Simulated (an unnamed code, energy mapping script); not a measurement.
# CrSe2 in the CdI2 structure: exchange couplings from total energies, part 2 of 3

Aim: the exchange couplings of CrSe2 in the CdI2 structure from the energies of a few collinear orders, and the ordering temperature that they give.

PBEsol with U = 2.45 eV on Cr d, ortho-atomic projectors; plane waves, U on orthogonalised atomic orbitals unless named otherwise, collinear spin, no spin–orbit coupling.

So far. Step 4 (Parallel start in cell A (6 atoms)): The run ends ferromagnetic.

## Step 5: Order 2: compensated +−, cell A of 6 atoms

This order reverses 4 of the 6 neighbours at 3.60 Å, 0 of the 2 neighbours at 5.42 Å and 4 of the 6 neighbours at 6.23 Å, counted for an average magnetic atom.

input.yaml

```yaml
crystal:
  lattice:
    - [-3.595997966, 0.0, 0.0]
    - [0.0, 0.0, -5.418453602]
    - [0.0, -6.228451182, 0.0]
  atoms:
    - { symbol: Cr, position: [0.5, 0.0, 0.5], spin: 3.0 }
    - { symbol: Cr, position: [0.0, 0.0, 0.0], spin: -3.0 }
    - { symbol: Se, position: [0.500000001, 0.734689805, 0.166666666] }
    - { symbol: Se, position: [0.0, 0.734689805, 0.666666666] }
    - { symbol: Se, position: [0.0, 0.265310195, 0.333333334] }
    - { symbol: Se, position: [0.499999999, 0.265310195, 0.833333334] }
magnetization:
  spin_polarized: true
kpoints:
  mp_grid: { grid: [10, 7, 6] }
hamiltonian:
  xc: pbesol
  hubbard:
    sites:
      - { species: Cr, l: d, u_eff: 2.45 }
      - { site: 0, l: d, u_eff: 2.45, starting_ns: [{ spin: up, occupation_matrix: cr1_major }, { spin: down, occupation_matrix: cr1_minor }] }
      - { site: 1, l: d, u_eff: 2.45, starting_ns: [{ spin: up, occupation_matrix: cr1_minor }, { spin: down, occupation_matrix: cr1_major }] }
    projectors: ortho-atomic
    occupation_matrices:
      cr1_major:
        matrix:
          - [0.958, 0.0, 0.0, 0.0, 0.0]
          - [0.0, 0.703, 0.0, 0.0, -0.167]
          - [0.0, 0.0, 0.703, -0.167, 0.0]
          - [0.0, 0.0, -0.167, 0.845, 0.0]
          - [0.0, -0.167, 0.0, 0.0, 0.845]
      cr1_minor:
        matrix:
          - [0.072, 0.0, 0.0, 0.0, 0.0]
          - [0.0, 0.216, 0.0, 0.0, 0.1]
          - [0.0, 0.0, 0.216, 0.1, 0.0]
          - [0.0, 0.0, 0.1, 0.147, 0.0]
          - [0.0, 0.1, 0.0, 0.0, 0.147]
scf:
  occupations: { method: fermi_dirac, width: 0.03 }
output:
  eigenvalues: true
  write_density: true
  write_potential: true
  elf: true
  volumetric_format: npy
```

Run with:

```console
> dft run input.yaml --threads 4 --pin off --max-ram 8192MiB --backend cpu --events-out ev --progress --plain --runs-dir out
```

Numbers of over 12 decimals in the logs are rounded to 6 here.

Log:

```text
[...]
Crystal: 6 atoms, lattice volume = 121.360 Å³
Basis set: ecut = 420 eV, 2331 PW (Γ)
Bands: 59, of which v1, the nominal top of the filled ones, is band 46 counted from 1 (45 counted from 0)
Symmetry: 4 space group operations
[...]
k-points: 132 of 420
[...]
Starting moments: Σ|m| = 6 μB on 2 of 6 sites
Starting magnetic order: antiferromagnet; a translation exchanges its spin sublattices: spin-degenerate at every k-point
[...]
the translation (0.5, 0, 0.5) carries every atom to within crystal.symmetry.tolerance of an atom of its element with the starting moment reversed, but both spin channels are solved: the dense FFT box has an odd point count along it
SCF iter   1: F=—  HF=-28394.312715 eV  |F-HF|=—  |Δ(HF+E_count)|=         —  Δρ=2.98e-2 (↑2.98e-2 ↓2.98e-2)  dr2=3.42e0  dr2_m=4.58e-1  M=-0.000 μB ∫|m|=6.718 μB  β_m=1.00  ethr=3.10e-3  ⟨swp⟩=5.4  Hψ=50439  notcnv=0  defer=128
[...]
SCF iter  16: F=-28394.052374 eV  HF=-28394.052374 eV  |F-HF|=2.98e-10  |Δ(HF+E_count)|=   2.24e-8  Δρ=7.48e-7 (↑6.51e-7 ↓7.48e-7)  dr2=1.66e-9  dr2_m=1.91e-10  M=-0.000 μB ∫|m|=7.086 μB  ethr=1.09e-10  ⟨swp⟩=1.0  Hψ=32210  notcnv=0
SCF 1 converged in 16 iterations: F = -28394.052374 eV  dr2 = 1.66e-9
[...]
SCF converged after 16 iterations
Magnetization: -0.0000 μB (46.0000 up, 46.0000 down)
Absolute magnetization: 7.0786 μB (∫|ρ↑−ρ↓|, with the PAW one-centre terms)
[...]
Per-site moments (μB) at R_I (Å): [(2.883170, 1.041676), (-2.883173, 1.041676), (0.067866, 1.041676), (-0.067866, 1.041676), (-0.067866, 1.041676), (0.067866, 1.041676)]
Free energy (F): -28394.052374 eV
[...]
Internal energy: -28394.040854 eV  (E = F + TS)
E sigma→0 (E₀):  -28394.046614 eV
Entropy (-TS):   -0.011520 eV (-1.920 meV/atom)
Fermi energy:    9.810125 eV
[...]
--- Specified on-site occupations, and those of the state reported ---
  electrons in the specified blocks: 9.7040 specified, 9.6827 found
[...]
--- Band table (eV; the first three rows and the last of 264) ---
  k-point 0 ↑: bands = [... 42 lower, 8.6148, 8.9644, 10.5326, 10.5354, 11.3063, 11.7656, 11.9162, 12.3307, ... 9 higher]
  k-point 1 ↑: bands = [... 42 lower, 8.6723, 9.0116, 10.0037, 10.3365, 11.0385, 11.9321, 12.0829, 12.3336, ... 9 higher]
  k-point 2 ↑: bands = [... 42 lower, 8.8868, 9.1812, 9.3786, 9.9383, 10.4524, 12.1513, 12.3353, 12.3754, ... 9 higher]
  k-point 131 ↓: bands = [... 42 lower, 8.4282, 8.7029, 8.7646, 9.0867, 9.3236, 11.9137, 12.1669, 13.0632, ... 9 higher]
Occupation matrices written to <dir>
```

It took 51 s on 4 threads of Arm Neoverse V1, shared host; peak memory 1.6 GiB.

Spin moment in the sphere by atom:

| atom | spin moment in the sphere (μB) |
| --- | --- |
| Cr1 | 2.88 |
| Cr2 | -2.88 |
| Se3 | 0.07 |
| Se4 | -0.07 |
| Se5 | -0.07 |
| Se6 | 0.07 |

The run ends antiferromagnetic, 74.35 meV a magnetic atom above the parallel order of its cell (energies taken at zero occupation width, not the printed F).

Spin density in the bc plane at fractional x = 0.000, with atoms of Cr and Se within 0.2 Å of it.

Ten even steps from '_' (-4.0 e/Å³) to '@' (0.0 e/Å³), each cell a mean:
```
::**@@@@@@@@@@@@@@@@@@@@@@%%++
##%%@@@@@@@@@@@@@@@@@@@@@@@@@@
@@@@@@@@@@@@@@@@@@@@@@@@@@@@@@
@@@@@@@@@@@@@@@@@@@@@@@@@@@@@@
@@@@@@@@@@@@@@@@@@@@@@@@@@@@@@
@@@@@@@@@@@@@@@@@@@@@@@@@@@@@@
@@@@@@@@@@@@@@@@@@@@@@@@@@@@@@
@@@@@@@@@@@@@@@@@@@@@@@@@@@@@@
@@@@@@@@@@@@@@@@@@@@@@@@@@@@@@
@@@@@@@@@@@@@@@@@@@@@@@@@@@@@@
@@@@@@@@@@@@@@@@@@@@@@@@@@@@@@
@@@@@@@@@@@@@@@@@@@@@@@@@@@@@@
@@@@@@@@@@@@@@@@@@@@@@@@@@@@@@
@@@@@@@@@@@@@@@@@@@@@@@@@@@@@@
@@@@@@@@@@@@@@@@@@@@@@@@@@@@%%
**%%@@@@@@@@@@@@@@@@@@@@@@%%**
__++%%@@@@@@@@@@@@@@@@@@@@##::
```
Columns run along b (5.4 Å), rows up along c (6.2 Å). Atoms in or near the plane, at fractional coordinates: Cr at (0.00, 0.00), Se at (0.73, 0.67), Se at (0.27, 0.33).

ELF in the bc plane at fractional x = 0.000, with atoms of Cr and Se within 0.2 Å of it. It is the smooth field of the valence electrons, not physical close to the nuclei.

Ten even steps from '_' (0.01) to '@' (0.93), each cell a mean:
```
@@##--....__________......==%%
**==......______..--====--::==
..........______==**##%%##==::
........______::##%%%%%%%%##==
::____________==%%%%++==**##++
::____________++%%%%--..==##++
::........____==%%%%**==**##++
::::--++++--::::++%%%%######==
::==########++::::++******==::
--**######%%%%++....::::::....
==****--::**%%##::__________..
==****--::**%%##::__________..
--**%%##**%%%%**..__________..
::==##%%%%%%##--______........
--::--******--..____........--
%%++::::::::________......--##
@@%%--....____________....**@@
```
Columns run along b (5.4 Å), rows up along c (6.2 Å). Atoms in or near the plane, at fractional coordinates: Cr at (0.00, 0.00), Se at (0.73, 0.67), Se at (0.27, 0.33).

## Step 6: Parallel start in cell B (6 atoms)

A new cell needs its own zero of energy.

This run holds the same structure in another cell (b 5.418 → 3.596 Å, c 6.228 → 10.837 Å, γ 90.0 → 120.0°).

input.yaml

```yaml
crystal:
  lattice:
    - [3.595997966, 0.0, 0.0]
    - [-1.797998983, 3.114225591, 0.0]
    - [0.0, 0.0, 10.836907204]
  atoms:
    - { symbol: Cr, position: [0.0, 0.0, 0.0], spin: 3.0 }
    - { symbol: Cr, position: [0.0, 0.0, 0.5], spin: 3.0 }
    - { symbol: Se, position: [0.333333333, 0.666666667, 0.132655098] }
    - { symbol: Se, position: [0.333333333, 0.666666667, 0.632655098] }
    - { symbol: Se, position: [0.666666667, 0.333333333, 0.367344902] }
    - { symbol: Se, position: [0.666666667, 0.333333333, 0.867344902] }
magnetization:
  spin_polarized: true
kpoints:
  mp_grid: { grid: [12, 12, 4] }
hamiltonian:
  xc: pbesol
  hubbard:
    sites:
      - { species: Cr, l: d, u_eff: 2.45 }
      - { site: 0, l: d, u_eff: 2.45, starting_ns: [{ spin: up, occupation_matrix: cr1_major }, { spin: down, occupation_matrix: cr1_minor }] }
      - { site: 1, l: d, u_eff: 2.45, starting_ns: [{ spin: up, occupation_matrix: cr1_major }, { spin: down, occupation_matrix: cr1_minor }] }
    projectors: ortho-atomic
    occupation_matrices:
      cr1_major:
        matrix:
          - [0.958, 0.0, 0.0, 0.0, 0.0]
          - [0.0, 0.703, 0.0, 0.0, -0.167]
          - [0.0, 0.0, 0.703, -0.167, 0.0]
          - [0.0, 0.0, -0.167, 0.845, 0.0]
          - [0.0, -0.167, 0.0, 0.0, 0.845]
      cr1_minor:
        matrix:
          - [0.072, 0.0, 0.0, 0.0, 0.0]
          - [0.0, 0.216, 0.0, 0.0, 0.1]
          - [0.0, 0.0, 0.216, 0.1, 0.0]
          - [0.0, 0.0, 0.1, 0.147, 0.0]
          - [0.0, 0.1, 0.0, 0.0, 0.147]
scf:
  occupations: { method: fermi_dirac, width: 0.03 }
output:
  eigenvalues: true
```

Log:

```text
[...]
Crystal: 6 atoms, lattice volume = 121.360 Å³
Basis set: ecut = 420 eV, 2329 PW (Γ)
Bands: 59, of which v1, the nominal top of the filled ones, is band 46 counted from 1 (45 counted from 0)
Symmetry: 24 space group operations
[...]
k-points: 69 of 576
[...]
Starting moments: Σ|m| = 6 μB on 2 of 6 sites
[...]
k-point 1 ↑: bands = [... 42 lower, 8.0443, 8.3874, 9.6680, 10.2543, 10.2543, 10.5779, 10.5779, 11.0996, ... 9 higher]
  k-point 2 ↑: bands = [... 42 lower, 8.2905, 8.2905, 10.3404, 10.3404, 10.4036, 10.4036, 10.4036, 10.4036, ... 9 higher]
  k-point 68 ↓: bands = [... 42 lower, 8.4286, 8.4286, 13.0893, 13.0893, 13.2504, 13.2504, 13.2504, 13.2504, ... 9 higher]
Occupation matrices written to <dir>
[key lines of the parts left out:]
SCF converged after 15 iterations
Magnetization: 5.0723 μB (48.5362 up, 43.4638 down)
Free energy (F): -28394.197007 eV
Fermi energy:    9.733221 eV
```

It took 20 s on 4 threads; peak memory 1.1 GiB.

The run ends ferromagnetic. For each magnetic atom its energy differs from the parallel run of the first cell by 1.33 meV, an error that one common reference would have brought in.

## Step 7: Run 4 (compensated +−; cell B, 6 atoms)

This order reverses 0 of the 6 neighbours at 3.60 Å, 2 of the 2 neighbours at 5.42 Å and 0 of the 6 neighbours at 6.23 Å, counted for an average magnetic atom.

Changes to input.yaml since step 6:

```diff
@@ -7,3 +7,3 @@
     - { symbol: Cr, position: [0.0, 0.0, 0.0], spin: 3.0 }
-    - { symbol: Cr, position: [0.0, 0.0, 0.5], spin: 3.0 }
+    - { symbol: Cr, position: [0.0, 0.0, 0.5], spin: -3.0 }
     - { symbol: Se, position: [0.333333333, 0.666666667, 0.132655098] }
@@ -22,3 +22,3 @@
       - { site: 0, l: d, u_eff: 2.45, starting_ns: [{ spin: up, occupation_matrix: cr1_major }, { spin: down, occupation_matrix: cr1_minor }] }
-      - { site: 1, l: d, u_eff: 2.45, starting_ns: [{ spin: up, occupation_matrix: cr1_major }, { spin: down, occupation_matrix: cr1_minor }] }
+      - { site: 1, l: d, u_eff: 2.45, starting_ns: [{ spin: up, occupation_matrix: cr1_minor }, { spin: down, occupation_matrix: cr1_major }] }
     projectors: ortho-atomic
```

Log:

```text
[...]
Crystal: 6 atoms, lattice volume = 121.360 Å³
Basis set: ecut = 420 eV, 2329 PW (Γ)
Bands: 59, of which v1, the nominal top of the filled ones, is band 46 counted from 1 (45 counted from 0)
Symmetry: 12 space group operations
[...]
k-points: 69 of 576
[...]
Starting moments: Σ|m| = 6 μB on 2 of 6 sites
[...]
k-point 1 ↑: bands = [... 42 lower, 10.0707, 10.0707, 10.5056, 10.5056, 10.9212, 12.4765, 12.4765, 12.6741, ... 9 higher]
  k-point 2 ↑: bands = [... 42 lower, 10.1370, 10.1370, 10.1695, 10.4268, 10.4268, 12.5413, 12.5413, 12.6418, ... 9 higher]
  k-point 68 ↓: bands = [... 42 lower, 7.9923, 7.9923, 8.1483, 9.2930, 9.2930, 11.6596, 11.6596, 13.1611, ... 9 higher]
Occupation matrices written to <dir>
[key lines of the parts left out:]
SCF converged after 14 iterations
Magnetization: 0.0000 μB (46.0000 up, 46.0000 down)
Free energy (F): -28394.222753 eV
Fermi energy:    9.780655 eV
```

Wall time 20 s (4 threads); peak memory 1.1 GiB.

The run ends antiferromagnetic, 13.20 meV a magnetic atom below the parallel order of its cell (energies taken at zero occupation width, not the printed F).

## Step 8: Run 5 (parallel; cell C, 6 atoms)

A new cell needs its own zero of energy.

This run holds the same structure in another cell (b 3.596 → 6.228 Å, c 10.837 → 6.503 Å, α 90.0 → 118.6°, β 90.0 → 106.1°, γ 120.0 → 90.0°).

input.yaml

```yaml
crystal:
  lattice:
    - [-3.595997966, 0.0, 0.0]
    - [0.0, 6.228451182, 0.0]
    - [1.797998983, -3.114225591, -5.418453602]
  atoms:
    - { symbol: Cr, position: [0.0, 0.0, 0.0], spin: 3.0 }
    - { symbol: Cr, position: [0.5, 0.5, 0.0], spin: 3.0 }
    - { symbol: Se, position: [0.867344903, 0.200678236, 0.734689805] }
    - { symbol: Se, position: [0.367344903, 0.700678236, 0.734689805] }
    - { symbol: Se, position: [0.132655097, 0.799321764, 0.265310195] }
    - { symbol: Se, position: [0.632655097, 0.299321764, 0.265310195] }
magnetization:
  spin_polarized: true
kpoints:
  mp_grid: { grid: [11, 7, 11] }
hamiltonian:
  xc: pbesol
  hubbard:
    sites:
      - { species: Cr, l: d, u_eff: 2.45 }
      - { site: 0, l: d, u_eff: 2.45, starting_ns: [{ spin: up, occupation_matrix: cr1_major }, { spin: down, occupation_matrix: cr1_minor }] }
      - { site: 1, l: d, u_eff: 2.45, starting_ns: [{ spin: up, occupation_matrix: cr1_major }, { spin: down, occupation_matrix: cr1_minor }] }
    projectors: ortho-atomic
    occupation_matrices:
      cr1_major:
        matrix:
          - [0.958, 0.0, 0.0, 0.0, 0.0]
          - [0.0, 0.703, 0.0, 0.0, -0.167]
          - [0.0, 0.0, 0.703, -0.167, 0.0]
          - [0.0, 0.0, -0.167, 0.845, 0.0]
          - [0.0, -0.167, 0.0, 0.0, 0.845]
      cr1_minor:
        matrix:
          - [0.072, 0.0, 0.0, 0.0, 0.0]
          - [0.0, 0.216, 0.0, 0.0, 0.1]
          - [0.0, 0.0, 0.216, 0.1, 0.0]
          - [0.0, 0.0, 0.1, 0.147, 0.0]
          - [0.0, 0.1, 0.0, 0.0, 0.147]
scf:
  occupations: { method: fermi_dirac, width: 0.03 }
output:
  eigenvalues: true
```

Log:

```text
[...]
Crystal: 6 atoms, lattice volume = 121.360 Å³
Basis set: ecut = 420 eV, 2339 PW (Γ)
Bands: 59, of which v1, the nominal top of the filled ones, is band 46 counted from 1 (45 counted from 0)
Symmetry: 8 space group operations
[...]
k-points: 234 of 847
[...]
Starting moments: Σ|m| = 6 μB on 2 of 6 sites
[...]
k-point 1 ↑: bands = [... 42 lower, 8.3418, 8.3993, 8.6664, 8.9840, 9.3966, 10.6216, 10.6220, 11.2599, ... 9 higher]
  k-point 2 ↑: bands = [... 42 lower, 8.3413, 8.3564, 8.6305, 8.8195, 9.2013, 10.5083, 10.5087, 10.7762, ... 9 higher]
  k-point 233 ↓: bands = [... 42 lower, 8.9348, 9.4063, 12.1377, 12.1607, 13.1458, 13.2754, 13.4280, 13.4765, ... 9 higher]
Occupation matrices written to <dir>
[key lines of the parts left out:]
SCF converged after 15 iterations
Magnetization: 5.0245 μB (48.5122 up, 43.4878 down)
Free energy (F): -28394.196283 eV
Fermi energy:    9.736215 eV
```

The job ended after 66 s (4 threads; peak memory 2.5 GiB).

The run ends ferromagnetic. For each magnetic atom its energy differs from the parallel run of the first cell by 1.81 meV, an error that one common reference would have brought in.

## Step 9: Order 6: compensated +−, cell C of 6 atoms

This order reverses 4 of the 6 neighbours at 3.60 Å, 2 of the 2 neighbours at 5.42 Å and 4 of the 6 neighbours at 6.23 Å, counted for an average magnetic atom.

Changes to input.yaml since step 8:

```diff
@@ -7,3 +7,3 @@
     - { symbol: Cr, position: [0.0, 0.0, 0.0], spin: 3.0 }
-    - { symbol: Cr, position: [0.5, 0.5, 0.0], spin: 3.0 }
+    - { symbol: Cr, position: [0.5, 0.5, 0.0], spin: -3.0 }
     - { symbol: Se, position: [0.867344903, 0.200678236, 0.734689805] }
@@ -22,3 +22,3 @@
       - { site: 0, l: d, u_eff: 2.45, starting_ns: [{ spin: up, occupation_matrix: cr1_major }, { spin: down, occupation_matrix: cr1_minor }] }
-      - { site: 1, l: d, u_eff: 2.45, starting_ns: [{ spin: up, occupation_matrix: cr1_major }, { spin: down, occupation_matrix: cr1_minor }] }
+      - { site: 1, l: d, u_eff: 2.45, starting_ns: [{ spin: up, occupation_matrix: cr1_minor }, { spin: down, occupation_matrix: cr1_major }] }
     projectors: ortho-atomic
```

Log:

```text
[...]
Crystal: 6 atoms, lattice volume = 121.360 Å³
Basis set: ecut = 420 eV, 2339 PW (Γ)
Bands: 59, of which v1, the nominal top of the filled ones, is band 46 counted from 1 (45 counted from 0)
Symmetry: 4 space group operations
[...]
k-points: 234 of 847
[...]
Starting moments: Σ|m| = 6 μB on 2 of 6 sites
[...]
k-point 1 ↑: bands = [... 42 lower, 8.9749, 9.3497, 10.4834, 10.4854, 11.0939, 11.6584, 12.0410, 12.4835, ... 9 higher]
  k-point 2 ↑: bands = [... 42 lower, 8.9715, 9.1753, 10.3735, 10.3749, 10.5661, 11.8023, 12.1048, 12.4483, ... 9 higher]
  k-point 233 ↓: bands = [... 42 lower, 8.5164, 8.5588, 8.8955, 9.3381, 9.5274, 11.5563, 11.9345, 12.9292, ... 9 higher]
Occupation matrices written to <dir>
[key lines of the parts left out:]
SCF converged after 16 iterations
Magnetization: -0.0000 μB (46.0000 up, 46.0000 down)
Free energy (F): -28394.026493 eV
Fermi energy:    9.782944 eV
```

It took 75 s on 4 threads; peak memory 2.5 GiB; 4.9 min of CPU time.

The run ends antiferromagnetic, 85.17 meV a magnetic atom above the parallel order of its cell (energies taken at zero occupation width, not the printed F).

## Step 10: Parallel start in cell D (9 atoms)

The parallel order again, as the reference for this cell.

input.yaml

```yaml
crystal:
  lattice:
    - [0.0, 0.0, -5.418453602]
    - [0.0, 6.228451182, 0.0]
    - [5.393996949, -3.114225591, 0.0]
  atoms:
    - { symbol: Cr, position: [0.0, 0.0, 0.0], spin: 3.0 }
    - { symbol: Cr, position: [0.0, 0.333333333, 0.666666667], spin: 3.0 }
    - { symbol: Cr, position: [0.0, 0.666666667, 0.333333333], spin: 3.0 }
    - { symbol: Se, position: [0.734689805, 0.333333333, 0.0] }
    - { symbol: Se, position: [0.734689805, 0.666666667, 0.666666666] }
    - { symbol: Se, position: [0.734689805, 0.0, 0.333333333] }
    - { symbol: Se, position: [0.265310195, 0.333333333, 0.333333334] }
    - { symbol: Se, position: [0.265310195, 0.666666667, 0.0] }
    - { symbol: Se, position: [0.265310195, 0.0, 0.666666667] }
magnetization:
  spin_polarized: true
kpoints:
  mp_grid: { grid: [7, 7, 7] }
hamiltonian:
  xc: pbesol
  hubbard:
    sites:
      - { species: Cr, l: d, u_eff: 2.45 }
      - { site: 0, l: d, u_eff: 2.45, starting_ns: [{ spin: up, occupation_matrix: cr1_major }, { spin: down, occupation_matrix: cr1_minor }] }
      - { site: 1, l: d, u_eff: 2.45, starting_ns: [{ spin: up, occupation_matrix: cr1_major }, { spin: down, occupation_matrix: cr1_minor }] }
      - { site: 2, l: d, u_eff: 2.45, starting_ns: [{ spin: up, occupation_matrix: cr1_major }, { spin: down, occupation_matrix: cr1_minor }] }
    projectors: ortho-atomic
    occupation_matrices:
      cr1_major:
        matrix:
          - [0.958, 0.0, 0.0, 0.0, 0.0]
          - [0.0, 0.703, 0.0, 0.0, -0.167]
          - [0.0, 0.0, 0.703, -0.167, 0.0]
          - [0.0, 0.0, -0.167, 0.845, 0.0]
          - [0.0, -0.167, 0.0, 0.0, 0.845]
      cr1_minor:
        matrix:
          - [0.072, 0.0, 0.0, 0.0, 0.0]
          - [0.0, 0.216, 0.0, 0.0, 0.1]
          - [0.0, 0.0, 0.216, 0.1, 0.0]
          - [0.0, 0.0, 0.1, 0.147, 0.0]
          - [0.0, 0.1, 0.0, 0.0, 0.147]
scf:
  occupations: { method: fermi_dirac, width: 0.03 }
output:
  eigenvalues: true
```

Log:

```text
[...]
Crystal: 9 atoms, lattice volume = 182.040 Å³
Basis set: ecut = 420 eV, 3535 PW (Γ)
Bands: 89, of which v1, the nominal top of the filled ones, is band 69 counted from 1 (68 counted from 0)
Symmetry: 36 space group operations
[...]
k-points: 44 of 343
[...]
Starting moments: Σ|m| = 9 μB on 3 of 9 sites
[...]
k-point 0 ↑: bands = [... 65 lower, 8.1256, 8.1256, 8.4103, 9.4159, 9.4159, 9.4159, 9.4159, 10.6670, ... 16 higher]
  k-point 1 ↑: bands = [... 65 lower, 8.2256, 8.2596, 8.3665, 8.9627, 9.0304, 9.6222, 9.7859, 10.2192, ... 16 higher]
  k-point 2 ↑: bands = [... 65 lower, 8.2258, 8.3703, 8.4714, 8.5571, 8.6429, 9.4715, 9.4998, 9.7539, ... 16 higher]
  k-point 43 ↓: bands = [... 65 lower, 8.9778, 12.2780, 12.2780, 12.3102, 13.2050, 13.3065, 13.3065, 13.3859, ... 16 higher]
Occupation matrices written to <dir>
[key lines of the parts left out:]
SCF converged after 15 iterations
Magnetization: 7.5718 μB (72.7859 up, 65.2141 down)
Free energy (F): -42591.299735 eV
Fermi energy:    9.733173 eV
```

Run time: 33 s. Hardware: 4 threads; peak memory 1.5 GiB; 2.1 min of CPU time.

The run ends ferromagnetic. For each magnetic atom its energy differs from the parallel run of the first cell by -0.45 meV, an error that one common reference would have brought in.

(Continued in part 3 of 3.)

[Logs and program files are shortened in this print: banners, set-up blocks, solver, clock and traceback lines can be left out without a mark of their own.]

[Logs are printed without paths, hosts, clocks, repeated set-up lines and the standing remarks that a program may print on its own settings, such as how far it seeks lower states.]

[Hosts, paths, dates, database ids (printed as entryN), source tags and the programs' standing remarks are cut or masked in the printed files.]

[Where a cell is said to come from a database of computed structures, the database is the Materials Project.]
